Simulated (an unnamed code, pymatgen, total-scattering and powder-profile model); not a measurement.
# LiMg2Mn4Cr from bulk to particle

```
sample
1.0
    4.1571495600     0.0000000000     0.0000000000
    0.0000000000     5.3696323000     0.0000000000
    0.0000000000     0.0000000000    10.0611534900
Mn Cr Mg Li
8 2 4 2
Direct
0.50000000 0.00000000 0.22210000
0.50000000 0.73823000 0.40120000
0.50000000 0.26177000 0.40120000
0.00000000 0.00000000 0.32298000
0.50000000 0.50000000 0.72210000
0.50000000 0.23823000 0.90120000
0.50000000 0.76177000 0.90120000
0.00000000 0.50000000 0.82298000
0.00000000 0.50000000 0.33892000
0.00000000 0.00000000 0.83892000
0.00000000 0.24767000 0.07684000
0.00000000 0.75233000 0.07684000
0.00000000 0.74767000 0.57684000
0.00000000 0.25233000 0.57684000
0.50000000 0.50000000 0.16801000
0.50000000 0.00000000 0.66801000
```

The structure is made up (other elements in a known structure type) and was relaxed with DFT (PBEsol) in that symmetry; it need not be stable.

The strongest bulk X-ray lines for comparison, Q = 2π/d in Å⁻¹: 1.249 (002), 1.326 (011), 2.011 (111), 2.209 (013), 2.498 (004), 2.653 (022), 2.677 (113), 2.786 (120), 2.920 (104), 3.023 (200), 3.053 (122), 3.271 (202), 3.423 (024), 3.742 (124).

Particles are cut from the crystal about its first atom and not relaxed, so they need not be stoichiometric, and a nominal size takes in whole layers of atoms alone. The x-ray intensity is calculated by the Debye equation, I(Q) = Σ fi fj sin(Qr)/(Qr), with B = 0.34 Å², in vacuum. Maxima above Q = 0.8 Å⁻¹ and a tenth of the highest that stand out by 2 % of it or more (shoulders and weak bumps aren't listed), 20 at most, are given as Q in Å⁻¹ (height with the highest as 100, FWHM above the lower neighbouring dip in Å⁻¹, a dash where overlap or the end of the range hides it). Those well below the first Bragg line are fringes of the particle's shape; in small particles that line itself broadens and may shift down.

A sphere (diameter 12 Å), Mn35Cr6Mg16Li8, 65 atoms:

1.00 (67, 0.63), 2.93 (100, 0.74), 5.40 (35, -).

A sphere (diameter 30 Å), Mn509Cr122Mg244Li133, 1008 atoms:

0.82 (18, 0.11), 1.25 (53, 0.24), 3.01 (100, -), 3.74 (22, -), 4.01 (24, -), 4.67 (16, 0.46), 5.25 (24, -), 5.54 (21, -), 6.19 (11, -).

A cube (edge 24 Å), Mn453Cr132Mg240Li110, 935 atoms:

0.91 (18, 0.12), 1.25 (57, 0.23), 3.00 (100, -), 3.74 (22, -), 4.00 (24, -), 4.68 (17, 0.46), 5.25 (24, -), 5.55 (22, -).

Another particle, a sphere, gives: 1.27 (54, 0.29), 3.00 (100, 0.34), 3.97 (25, -), 4.67 (18, 0.40), 5.27 (26, 0.57).

Q (Å⁻¹), I per atom and a bar:
```
     0.50       1260 ##############################
     0.69        109 ##
     0.88         51 
     1.07        176 ####
     1.26        356 ########
     1.48         72 #
     1.68         38 
     1.87         56 #
     2.06         83 #
     2.25         79 #
     2.44        111 ##
     2.63        243 #####
     2.82        362 ########
     3.01        663 ###############
     3.20        290 ######
     3.42        109 ##
     3.61        121 ##
     3.80        152 ###
     3.99        163 ###
     4.19         82 #
     4.38         80 #
     4.57        109 ##
     4.76        110 ##
     4.95         74 #
     5.14        135 ###
     5.36        162 ###
     5.55        150 ###
     5.74         96 ##
     5.93         68 #
     6.12         76 #
     6.31         69 #
     6.51         56 #
     6.70         60 #
     6.89         64 #
     7.08         62 #
     7.30         61 #
     7.49         62 #
     7.68         56 #
     7.87         49 
     8.06         56 #
     8.25         47 
     8.44         43 
     8.63         36 
     8.82         34 
     9.02         41 
     9.24         46 
     9.43         39 
     9.62         31 
     9.81         37 
    10.00         38
```

**Question.** How large is it?

Scherrer's relation in Q reads D ≈ 2π × 0.9/ΔQ. The narrowest strong maximum with a readable width, at 1.27 Å⁻¹ with ΔQ = 0.29 Å⁻¹, gives 19 Å. That is rough: merged lines widen a maximum, a width read above overlapping tails runs narrow, and for a sphere the mean column length is 3/4 of the diameter; in other shapes each line measures the size along its own normal. The particle was a sphere (diameter 24 Å), Mn255Cr62Mg132Li64, 513 atoms.

Small-angle scattering of one of these particles (intensity per atom):

```csv
Q (Å⁻¹),I
0.020,1.79e+05
0.024,1.78e+05
0.029,1.77e+05
0.036,1.75e+05
0.043,1.72e+05
0.053,1.67e+05
0.064,1.61e+05
0.078,1.52e+05
0.094,1.39e+05
0.115,1.23e+05
0.139,1.01e+05
0.169,7.54e+04
0.205,4.75e+04
0.249,2.22e+04
0.303,5.44e+03
0.367,44.7
0.446,1.07e+03
0.542,823
0.658,28.1
0.798,211
0.969,77.3
1.177,281
1.429,133
```

Q: What do the Guinier range and the first minimum give?

ln I against Q² below Q Rg ≈ 1.1 gives Rg = 9.4 Å (from the coordinates, 9.3 Å). A uniform sphere has Rg = √(3/5) R, so R ≈ 12.1 Å, and its first minimum at QR = 4.49; the minimum of the full curve, at 0.375 Å⁻¹, gives R ≈ 12.0 Å. It is the sphere (diameter 24 Å).

Wall times in the study that this comes from, which may hold more runs than are used here (LiMg2Mn4Cr), all on 4 threads of Arm Neoverse V1, shared host:

| program | run | level | atoms | k-mesh | cutoff | wall time |
| --- | --- | --- | --- | --- | --- | --- |
| pymatgen | X-ray powder pattern | – | – | – | – | 1.5 s |
| unnamed code | cell relaxation | PBEsol, spin-polarised | 8 | 6×6×6 | 420 eV | 13 min |

[Logs are printed without paths, hosts, clocks, repeated set-up lines and the standing remarks that a program may print on its own settings, such as how far it seeks lower states.]

[A formula made up here can match a known compound.]
